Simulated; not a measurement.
# AlN/MgO: a barrier between doped leads, part 3 of 3

Wanted: conductance against doping for AlN/MgO. The lead is AlN rock salt(001) and the layer set into it MgO rock salt(001), on a common net of side 3.005 Å (+4.4 % and +0.0 % against typed lattice constants near PBE's). Layer spacings come from each crystal relaxed along the normal on that net, and the joins take the mean spacing. The first steps treat the bulk crystals alone.

PBE DFT, plane waves, PAW files (the session's first sound run).

So far, transmission at the Fermi level (a spin, zone mean): step 6 (conductance between doped leads, carrier density 5e20 …) 2.4e-4. Also channels of the lower lead: step 6 0.0411.

**7. Conductance between doped leads, carrier density 1e20 electrons a cm³**

Level of this step: PBE DFT, plane waves, PAW files; ballistic transmission by layer matching, the first crystal as both leads.

Another carrier density.

File input.yaml:

```yaml
crystal:
  lattice:
    - [3.005, 0.0, 0.0]
    - [0.0, 3.005, 0.0]
    - [0.0, 0.0, 23.9865606694]
  atoms:
    - { symbol: "N", position: [0.0, 0.0, 0.0] }
    - { symbol: Al, position: [0.5, 0.5, 0.0] }
    - { symbol: "N", position: [0.5, 0.5, 0.0822555565] }
    - { symbol: Al, position: [0.0, 0.0, 0.0822555565] }
    - { symbol: "N", position: [0.0, 0.0, 0.164511113] }
    - { symbol: Al, position: [0.5, 0.5, 0.164511113] }
    - { symbol: "N", position: [0.5, 0.5, 0.2467666695] }
    - { symbol: Al, position: [0.0, 0.0, 0.2467666695] }
    - { symbol: "N", position: [0.0, 0.0, 0.329022226] }
    - { symbol: Al, position: [0.5, 0.5, 0.329022226] }
    - { symbol: "N", position: [0.5, 0.5, 0.4112777825] }
    - { symbol: Al, position: [0.0, 0.0, 0.4112777825] }
    - { symbol: "N", position: [0.0, 0.0, 0.493533339] }
    - { symbol: Al, position: [0.5, 0.5, 0.493533339] }
    - { symbol: "N", position: [0.5, 0.5, 0.5757888954] }
    - { symbol: Al, position: [0.0, 0.0, 0.5757888954] }
    - { symbol: "N", position: [0.0, 0.0, 0.6580444519] }
    - { symbol: Al, position: [0.5, 0.5, 0.6580444519] }
    - { symbol: "N", position: [0.5, 0.5, 0.7403000084] }
    - { symbol: Al, position: [0.0, 0.0, 0.7403000084] }
    - { symbol: O, position: [0.0, 0.0, 0.8257888954] }
    - { symbol: Mg, position: [0.5, 0.5, 0.8257888954] }
    - { symbol: O, position: [0.5, 0.5, 0.914511113] }
    - { symbol: Mg, position: [0.0, 0.0, 0.914511113] }
total_charge: -0.02166
kpoints:
  mp_grid: { grid: [16, 16, 3] }
scf:
  occupations: { method: fermi_dirac, width: 0.02585 }
  max_iter: 120
hamiltonian:
  xc: pbe
output:
  eigenvalues: true
  transmission: { leads: [[8, 10]], kmesh: [30, 30] }
  write_potential: true
  write_density: true
  volumetric_format: npy
```

Command:

```bash
dft run input.yaml --threads 4 --pin off --max-ram 16384MiB --backend cpu --events-out ev --progress --plain --runs-dir out
```

Numbers of over 12 decimals in the logs are rounded to 6 here.

Output:

```text
[...]
Crystal: 24 atoms, lattice volume = 216.599 Å³
Basis set: ecut = 420 eV, 4145 PW (Γ)
Bands: 81, of which v1, the nominal top of the filled ones, is band 56 counted from 1 (55 counted from 0)
Symmetry: 16 space group operations
[...]
k-points: 90 of 768
[...]
SCF iter   1: F=—  HF=-14226.003425 eV  |F-HF|=—  |Δ(HF+E_count)|=         —  Δρ=1.63e-3  dr2=3.31e-2  ethr=1.77e-3  ⟨swp⟩=10.4  Hψ=40131  notcnv=0  defer=457
[...]
SCF iter   7: F=-14225.998251 eV  HF=-14225.998251 eV  |F-HF|=1.40e-8  |Δ(HF+E_count)|=   4.51e-8  Δρ=3.10e-6  dr2=1.73e-8  ethr=8.93e-11  ⟨swp⟩=16.9  Hψ=37144  notcnv=0
SCF 1 converged in 7 iterations: F = -14225.998251 eV  dr2 = 1.73e-8
[...]
transmission: 422 of 4216 steps passed
transmission: 844 of 4216 steps passed
[...]
transmission: 4216 of 4216 steps passed
Second SCF, for the conductance: iteration 1, dr2 1.923e-6 eV
Second SCF, for the conductance: iteration 2, dr2 1.129e-6 eV
Second SCF, for the conductance: iteration 3, dr2 2.532e-8 eV
Second SCF, for the conductance: iteration 4, dr2 9.547e-10 eV
Second SCF, for the conductance: iteration 5, dr2 4.027e-11 eV
Second SCF, for the conductance: iteration 6, dr2 3.112e-12 eV
transmission: 422 of 4216 steps passed
transmission: 844 of 4216 steps passed
[...]
transmission: 4216 of 4216 steps passed
SCF converged after 7 iterations
Free energy (F): -14225.998251 eV
[...]
Internal energy: -14225.997627 eV  (E = F + TS)
E sigma→0 (E₀):  -14225.997939 eV
Entropy (-TS):   -0.000624 eV (-0.026 meV/atom)
Fermi energy:    13.862215 eV
[...]
--- Band table (eV; the first three rows and the last of 90) ---
  k-point 0: bands = [... 52 lower, 10.0354, 10.0354, 10.2447, 10.2447, 13.7094, 13.9205, 14.4143, 14.7678, ... 21 higher]
  k-point 1: bands = [... 52 lower, 10.0423, 10.0423, 10.2427, 10.2427, 13.7188, 13.9312, 14.3574, 14.7644, ... 21 higher]
  k-point 2: bands = [... 52 lower, 9.9638, 10.0207, 10.0268, 10.2300, 13.8681, 14.0841, 14.5630, 14.9152, ... 21 higher]
  k-point 89: bands = [... 52 lower, 7.6310, 7.6310, 8.0083, 8.0083, 14.3636, 14.3636, 14.8106, 14.8106, ... 21 higher]
--- Transmission ---
  basis      : 81 plane waves across, 31 finite elements along
  points     : 136, standing for a mesh of 30 x 30
[...]
filled         : 80.3 meV under the level at which it is neutral
    channels       : 1.000000e-2 a spin
[...]
slowest decay  : 0.1002 /Å at (0.0667, 0.0000)
  junction   : crystal 0 to crystal 0, 9.58 to 31.59 Å
    transmission   : 1.486512e-5 a spin
[...]
resistance     : 7.1448e1 Ω µm² beyond half of each lead's own
```

Run time: 5 min. Hardware: 4 threads of Arm Neoverse V1, shared host; peak memory 5.4 GiB.

This step gave:

| Property | Result |
| --- | --- |
| free energy | -14225.9983 eV |
| Fermi energy | 13.86 eV |
| transmission at the Fermi level (a spin, zone mean) | 1.49e-5 |
| channels of the lower lead | 0.01 |
| potential step in the lower lead | 12.8 meV |
| ballistic conductance of the lower lead | 6.75e12 S/m² |
| junction conductance | 1.40e10 S/m² |
| error estimates by source, in the log's order | 0.1, 0, 26.8, 31.3, 121.3 % |
| resistance-area product beyond the leads | 71.45 Ω um² |

One spin. Table of transmission, zone mean by energy, zero at the Fermi level of the second SCF:

```
energy (eV)  transmission, zone mean
     -0.259                        0
     -0.233                        0
     -0.207                        0
     -0.181                        0
     -0.155                        0
     -0.129                        0
     -0.103                   1.1e-6
     -0.078                   2.2e-6
     -0.052                   5.9e-6
     -0.026                   1.1e-5
      0.000                   1.5e-5
      0.026                   2.1e-5
      0.052                   2.6e-5
      0.078                   3.2e-5
      0.103                   4.2e-5
      0.129                   5.0e-5
      0.155                   6.4e-5
      0.181                   7.8e-5
      0.207                   9.2e-5
      0.233                   1.1e-4
      0.259                   1.3e-4
```

One spin. Open channels, zone mean against energy, zero at the Fermi level of the second SCF:

| energy (eV) | open channels, zone mean |
| --- | --- |
| -0.259 | 0 |
| -0.233 | 0 |
| -0.207 | 0 |
| -0.181 | 0 |
| -0.155 | 0 |
| -0.129 | 0 |
| -0.103 | 0.00111 |
| -0.078 | 0.00111 |
| -0.052 | 0.00556 |
| -0.026 | 0.00556 |
| 0.000 | 0.01 |
| 0.026 | 0.01 |
| 0.052 | 0.01 |
| 0.078 | 0.0144 |
| 0.103 | 0.0144 |
| 0.129 | 0.0144 |
| 0.155 | 0.0233 |
| 0.181 | 0.0233 |
| 0.207 | 0.0233 |
| 0.233 | 0.0233 |
| 0.259 | 0.0278 |

Transmission over k1 and k2. At 0.0000 eV from the Fermi level.

Ten even steps from '0' (0.00 × 1e-3) to '9' (2.97 × 1e-3), each cell a mean:
```
000000000000000000000000000000
000000000000000000000000000000
000000000000000000000000000000
000000000000000000000000000000
000000000000000000000000000000
000000000000000000000000000000
000000000000000000000000000000
000000000000000000000000000000
000000000000000000000000000000
000000000000000300000000000000
000000000000005950000000000000
000000000000000500000000000000
000000000000000000000000000000
000000000000000000000000000000
000000000000000000000000000000
000000000000000000000000000000
000000000000000000000000000000
000000000000000000000000000000
000000000000000000000000000000
000000000000000000000000000000
000000000000000000000000000000
000000000000000000000000000000
```
Columns: k1 (b1) from -0.5 to 0.467; rows upwards: k2 (b2) from -0.5 to 0.467.

Open channels of the lower lead over k1 and k2. At 0.0000 eV from the Fermi level.

Ten even steps from '0' (0.00) to '9' (1.00), each cell a mean:
```
000000000000000000000000000000
000000000000000000000000000000
000000000000000000000000000000
000000000000000000000000000000
000000000000000000000000000000
000000000000000000000000000000
000000000000000000000000000000
000000000000000000000000000000
000000000000000000000000000000
000000000000004440000000000000
000000000000009990000000000000
000000000000007770000000000000
000000000000000000000000000000
000000000000000000000000000000
000000000000000000000000000000
000000000000000000000000000000
000000000000000000000000000000
000000000000000000000000000000
000000000000000000000000000000
000000000000000000000000000000
000000000000000000000000000000
000000000000000000000000000000
```
Columns: k1 (b1) from -0.5 to 0.467; rows upwards: k2 (b2) from -0.5 to 0.467.

G = 1.4e10 S/m² (1/G = 71.6 Ω µm²), 0.024 times the step before of this kind. The largest error estimate is 121 %, from the leads' distance from neutrality. In the worse lead the potential repeats within 13 meV, which the program lets pass, though it still puts 31 % of error on the junction's conductance through them.

**8. Conductance between doped leads, carrier density 2e21 electrons a cm³**

Another carrier density.

Edit input.yaml of step 7 so:

```diff
@@ -30,3 +30,3 @@
     - { symbol: Mg, position: [0.0, 0.0, 0.914511113] }
-total_charge: -0.02166
+total_charge: -0.4332
 kpoints:
```

Output:

```text
[...]
Crystal: 24 atoms, lattice volume = 216.599 Å³
Basis set: ecut = 420 eV, 4145 PW (Γ)
Bands: 81, of which v1, the nominal top of the filled ones, is band 56 counted from 1 (55 counted from 0)
Symmetry: 16 space group operations
[...]
k-points: 90 of 768
[...]
--- Transmission ---
  basis      : 81 plane waves across, 32 finite elements along
  points     : 136, standing for a mesh of 30 x 30
[...]
filled         : 11.9 meV under the level at which it is neutral
    channels       : 1.500000e-1 a spin
[...]
slowest decay  : 0.0624 /Å at (0.4333, 0.4000)
  junction   : crystal 0 to crystal 0, 9.58 to 31.59 Å
    transmission   : 4.272284e-3 a spin
[...]
resistance     : 2.2195e-1 Ω µm² beyond half of each lead's own
[key lines of the parts left out:]
SCF converged after 12 iterations
Free energy (F): -14220.098326 eV
Fermi energy:    14.579197 eV
```

Elapsed: 5.8 min, on 4 threads; peak memory 5.4 GiB.

One spin. The transmission, zone mean by energy, zero at the Fermi level of the second SCF:

```
energy (eV)  transmission, zone mean
     -0.259                   7.8e-4
     -0.233                   9.7e-4
     -0.207                  0.00132
     -0.181                  0.00602
     -0.155                  0.00167
     -0.129                  0.00206
     -0.103                  0.00268
     -0.078                  0.00301
     -0.052                  0.00279
     -0.026                  0.00299
      0.000                  0.00427
      0.026                  0.00502
      0.052                  0.00709
      0.078                  0.00906
      0.103                   0.0114
      0.129                   0.0128
      0.155                   0.0156
      0.181                   0.0158
      0.207                   0.0171
      0.233                   0.0197
      0.259                   0.0283
```

G = 4.4e12 S/m² (1/G = 0.230 Ω µm²), 312 times the step before of this kind. The largest error estimate is 51 %, from the mesh across the current. In the worse lead the potential repeats within 5 meV, which the program lets pass, though it still puts 12 % of error on the junction's conductance through them.

**9. The runs side by side**

This step: Conductance of a barrier between doped leads against the carrier density.

No new run: the results side by side.

Ladder, by row:

| level | run | conductance_crystal_0 | G (S/m²) | resistance beyond half of each lead's own (Ω µm²) | lead_level | core seconds |
| --- | --- | --- | --- | --- | --- | --- |
| 5e20 | converged | 3.14e13 | 5.85e11 | 1.677 | 0 | 1539 |
| 1e20 | converged | 6.75e12 | 1.40e10 | 71.45 | 0 | 1152 |
| 2e21 | converged | 1.27e14 | 4.35e12 | 0.222 | 0 | 1327 |

**10. A repeat with changed settings**

This step: PBE DFT, plane waves, PAW files; ballistic transmission by layer matching, the first crystal as both leads; changed: output.transmission.kmesh = [8, 8].

This run repeats an earlier one, its twin (the doped run, AlN 10 / MgO 2), with one setting changed (output.transmission.kmesh; files written aside). It is meant to test whether the mesh across the current is converged. Where the input is shown as a difference, that is against the step before, not the twin.

Edit input.yaml of step 8 so:

```diff
@@ -30,3 +30,3 @@
     - { symbol: Mg, position: [0.0, 0.0, 0.914511113] }
-total_charge: -0.4332
+total_charge: -0.1083
 kpoints:
@@ -40,3 +40,3 @@
   eigenvalues: true
-  transmission: { leads: [[8, 10]], kmesh: [30, 30] }
+  transmission: { leads: [[8, 10]], kmesh: [8, 8] }
   write_potential: true
```

Output:

```text
[...]
Crystal: 24 atoms, lattice volume = 216.599 Å³
Basis set: ecut = 420 eV, 4145 PW (Γ)
Bands: 81, of which v1, the nominal top of the filled ones, is band 56 counted from 1 (55 counted from 0)
Symmetry: 16 space group operations
[...]
k-points: 90 of 768
[...]
SCF iter   1: F=—  HF=-14224.815852 eV  |F-HF|=—  |Δ(HF+E_count)|=         —  Δρ=3.13e-3  dr2=3.12e-1  ethr=1.77e-3  ⟨swp⟩=9.9  Hψ=39931  notcnv=0  defer=432
[...]
SCF iter  14: F=-14224.783638 eV  HF=-14224.783638 eV  |F-HF|=2.00e-8  |Δ(HF+E_count)|=   4.07e-8  Δρ=1.90e-6  dr2=2.27e-8  ethr=8.92e-11  ⟨swp⟩=17.0  Hψ=36936  notcnv=0
SCF 1 converged in 14 iterations: F = -14224.783638 eV  dr2 = 2.27e-8
[...]
transmission: 51 of 480 steps passed
transmission: 96 of 480 steps passed
[...]
transmission: 480 of 480 steps passed
Second SCF, for the conductance: iteration 1, dr2 2.180e-8 eV
Second SCF, for the conductance: iteration 2, dr2 9.281e-9 eV
Second SCF, for the conductance: iteration 3, dr2 9.524e-10 eV
Second SCF, for the conductance: iteration 4, dr2 1.234e-10 eV
Second SCF, for the conductance: iteration 5, dr2 1.816e-11 eV
Second SCF, for the conductance: iteration 6, dr2 1.055e-12 eV
transmission: 51 of 480 steps passed
transmission: 96 of 480 steps passed
[...]
transmission: 480 of 480 steps passed
SCF converged after 14 iterations
Free energy (F): -14224.783638 eV
[...]
Internal energy: -14224.783255 eV  (E = F + TS)
E sigma→0 (E₀):  -14224.783447 eV
Entropy (-TS):   -0.000383 eV (-0.016 meV/atom)
Fermi energy:    14.153995 eV
[...]
--- Band table (eV; the first three rows and the last of 90) ---
  k-point 0: bands = [... 52 lower, 10.0159, 10.0159, 10.2073, 10.2073, 13.7680, 13.8788, 14.3889, 14.7794, ... 21 higher]
  k-point 1: bands = [... 52 lower, 10.0241, 10.0241, 10.2046, 10.2046, 13.7766, 13.8913, 14.3390, 14.7448, ... 21 higher]
  k-point 2: bands = [... 52 lower, 9.9378, 9.9780, 10.0073, 10.1926, 13.9303, 14.0422, 14.5374, 14.9273, ... 21 higher]
  k-point 89: bands = [... 52 lower, 7.6310, 7.6310, 7.9720, 7.9720, 14.3533, 14.3533, 14.7946, 14.7946, ... 21 higher]
--- Transmission ---
  basis      : 81 plane waves across, 32 finite elements along
  points     : 15, standing for a mesh of 8 x 8
[...]
filled         : 67.3 meV under the level at which it is neutral
    channels       : 1.562500e-2 a spin
[...]
slowest decay  : 0.0886 /Å at (0.1250, 0.0000)
  junction   : crystal 0 to crystal 0, 9.58 to 31.59 Å
    transmission   : 1.943076e-4 a spin
[...]
resistance     : 4.1112e0 Ω µm² beyond half of each lead's own
```

Wall time 2.2 min (4 threads); peak memory 2.6 GiB.

Residual by cycle:

cycle, log10 residual and a bar from the least value:
```
        1       -0.5 ##############################
        2       -0.6 ##############################
        3       -0.8 #############################
        5       -2.4 ######################
        6       -2.8 ####################
        7       -3.2 ###################
        8       -3.6 #################
        9       -4.2 ###############
       10       -4.9 ############
       12       -6.4 #####
       13       -6.7 ####
       14       -7.6
```

The run finished with changed settings (output.transmission.kmesh = [8, 8]); it serves as a test.

The conductance is 2.4e11 S/m² against 5.9e11 S/m² in the twin: a change of -59 %, at 0.34 times the CPU time.

Side by side:

```
                                           quantity  this run  sound run  difference
transmission at the Fermi level (a spin, zone mean)  1.943e-4   2.413e-4     -4.7e-5
                         channels of the lower lead  0.015625   0.041111     -0.0255
             potential step in the lower lead (meV)      11.4        9.7        1.70
     ballistic conductance of the lower lead (S/m²)  1.964e13   3.144e13     -1.2e13
                        junction conductance (S/m²)  2.403e11   5.853e11     -3.5e11
   resistance-area product beyond the leads (Ω um²)    4.1112     1.6766        2.43
```

The two runs differ clearly in the resistance-area product beyond the leads: 4.11 Ω um² against 1.68 Ω um².

**11. Outcome**

```yaml
conductance_5e20_electrons_a_cm3: 5.9e11 S/m²
conductance_1e20_electrons_a_cm3: 1.4e10 S/m²
conductance_2e21_electrons_a_cm3: 4.4e12 S/m²
```

**Reading.** From 1e20 electrons a cm³ to 2e21 electrons a cm³ the conductance goes from 1.4e10 S/m² to 4.4e12 S/m², as the density to the power ln(312) / ln(20) = 1.92. The lead's own ballistic conductance grows with the power 0.98, on the same typed meshes. Against the lead's own ballistic conductance the layer passes 0.21 % at the lowest density and 3.4 % at the highest. The program's largest error estimate on these conductances is 121 %, from the leads' distance from neutrality, in the run that gave 1.4e10 S/m², so that value may be off by a large factor, and what is derived from it shares the doubt. The densities are means over the cell: the compensating background is uniform, while the carriers settle where the band edge favours them, so the layer is left charged and its barrier shifts with the density. The mesh is typed, not refined.

[Logs are printed without paths, hosts, clocks, repeated set-up lines and the standing remarks that a program may print on its own settings, such as how far it seeks lower states.]

[Hosts, paths, dates, database ids (printed as entryN), source tags and the programs' standing remarks are cut or masked in the printed files.]
